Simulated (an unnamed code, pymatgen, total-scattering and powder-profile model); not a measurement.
**CdSi₂GeRu from bulk to particle**

```cif
data_sample
_cell_length_a 3.80416
_cell_length_b 3.80416
_cell_length_c 11.37392
_cell_angle_alpha 90.0000
_cell_angle_beta 90.0000
_cell_angle_gamma 90.0000
_space_group_name_H-M_alt 'I4mm'
_space_group_IT_number 107
loop_
_space_group_symop_operation_xyz
  'x,y,z'
  '-y,x,z'
  '-x,-y,z'
  'y,-x,z'
  '-x,y,z'
  'y,x,z'
  'x,-y,z'
  '-y,-x,z'
  'x+1/2,y+1/2,z+1/2'
  '-y+1/2,x+1/2,z+1/2'
  '-x+1/2,-y+1/2,z+1/2'
  'y+1/2,-x+1/2,z+1/2'
  '-x+1/2,y+1/2,z+1/2'
  'y+1/2,x+1/2,z+1/2'
  'x+1/2,-y+1/2,z+1/2'
  '-y+1/2,-x+1/2,z+1/2'
loop_
_atom_site_label
_atom_site_type_symbol
_atom_site_fract_x
_atom_site_fract_y
_atom_site_fract_z
_atom_site_occupancy
  Cd1 Cd 0.000000 0.000000 0.04060 1
  Ru1 Ru 0.500000 0.500000 0.12536 1
  Ge1 Ge 0.000000 0.000000 0.40166 1
  Si1 Si 0.000000 0.500000 0.25149 1
```

The structure is made up (other elements in a known structure type) and was relaxed with DFT (PBEsol) in that symmetry; it need not be stable.

The strongest bulk X-ray lines for comparison, Q = 2π/d in Å⁻¹: 1.105 (002), 2.336 (110), 2.340 (103), 2.584 (112), 3.215 (114), 3.218 (105), 3.303 (200), 3.483 (202), 4.048 (213), 4.205 (107), 4.419 (008), 4.612 (215), 4.672 (220), 4.680 (206).

Particles are cut from the crystal about its first atom and not relaxed, so they need not be stoichiometric, and a nominal size takes in whole layers of atoms alone. The x-ray intensity is calculated by the Debye equation, I(Q) = Σ fi fj sin(Qr)/(Qr), with B = 0.41 Å², in vacuum. Maxima above Q = 0.8 Å⁻¹ and a tenth of the highest that stand out by 2 % of it or more (shoulders and weak bumps aren't listed), 20 at most, are given as Q in Å⁻¹ (height with the highest as 100, FWHM above the lower neighbouring dip in Å⁻¹, a dash where overlap or the end of the range hides it). Those well below the first Bragg line are fringes of the particle's shape; in small particles that line itself broadens and may shift down.

A sphere (diameter 12 Å), Cd9Ru5Ge9Si24, 47 atoms:

1.06 (34, -), 2.38 (100, -), 3.22 (75, -), 4.67 (45, -), 8.42 (21, 0.60).

A sphere (diameter 36 Å), Cd287Ru295Ge303Si616, 1501 atoms:

1.09 (25, 0.22), 2.33 (100, -), 2.58 (51, -), 3.25 (86, 0.22), 4.04 (28, 0.21), 4.63 (43, 0.20), 5.27 (29, 0.23), 5.66 (18, -), 6.19 (16, -), 6.56 (16, -), 7.03 (15, 0.20), 7.36 (16, 0.18), 8.44 (15, -).

A rod (diameter 9.6 Å, length along c 38.4 Å), Cd31Ru32Ge32Si72, 167 atoms:

1.14 (73, 0.20), 2.34 (100, -), 3.20 (90, -), 4.45 (46, -), 5.24 (39, 0.22), 6.30 (26, 0.49), 7.04 (26, -), 8.44 (20, 0.39).

Another particle, a sphere, gives: 1.15 (43, -), 2.38 (100, 0.53), 3.23 (86, 0.43), 4.03 (31, -), 4.62 (44, 0.35), 5.31 (37, -), 6.35 (24, 0.45), 7.18 (22, -), 8.48 (19, 0.43).

**Question.** How large is it?

Scherrer's relation in Q reads D ≈ 2π × 0.9/ΔQ. The narrowest strong maximum with a readable width, at 4.62 Å⁻¹ with ΔQ = 0.35 Å⁻¹, gives 16 Å. That is rough: merged lines widen a maximum, a width read above overlapping tails runs narrow, and for a sphere the mean column length is 3/4 of the diameter; in other shapes each line measures the size along its own normal. The particle was a sphere (diameter 16 Å), Cd21Ru26Ge22Si48, 117 atoms.

Small-angle scattering of one of these particles (intensity per atom):

```
Q (Å⁻¹)         I
  0.020  1.06e+05
  0.024  1.06e+05
  0.029  1.05e+05
  0.036  1.05e+05
  0.043  1.04e+05
  0.053  1.03e+05
  0.064  1.01e+05
  0.078  9.89e+04
  0.094  9.55e+04
  0.115  9.07e+04
  0.139   8.4e+04
  0.169  7.49e+04
  0.205   6.3e+04
  0.249  4.84e+04
  0.303  3.21e+04
  0.367  1.66e+04
  0.446  5.16e+03
  0.542       347
  0.658       463
  0.798       770
  0.969       337
  1.177       536
  1.429       106
```

Q: What do the Guinier range and the first minimum give?

ln I against Q² below Q Rg ≈ 1.1 gives Rg = 6.1 Å (from the coordinates, 6.0 Å). A uniform sphere has Rg = √(3/5) R, so R ≈ 7.9 Å, and its first minimum at QR = 4.49; the minimum of the full curve, at 0.584 Å⁻¹, gives R ≈ 7.7 Å. It is the sphere (diameter 16 Å).

Measured cost of this study's runs, whether or not they are used above (CdSi2GeRu), all on 4 threads of Arm Neoverse V1, shared host:

| program | run | level | atoms | k-mesh | cutoff | wall time |
| --- | --- | --- | --- | --- | --- | --- |
| pymatgen | X-ray powder pattern | – | – | – | – | 1.2 s |
| unnamed code | cell relaxation | PBEsol | 5 | 9×9×9 | 420 eV | 66 s |

[Logs are printed without paths, hosts, clocks, repeated set-up lines and the standing remarks that a program may print on its own settings, such as how far it seeks lower states.]

[A formula made up here can match a known compound.]
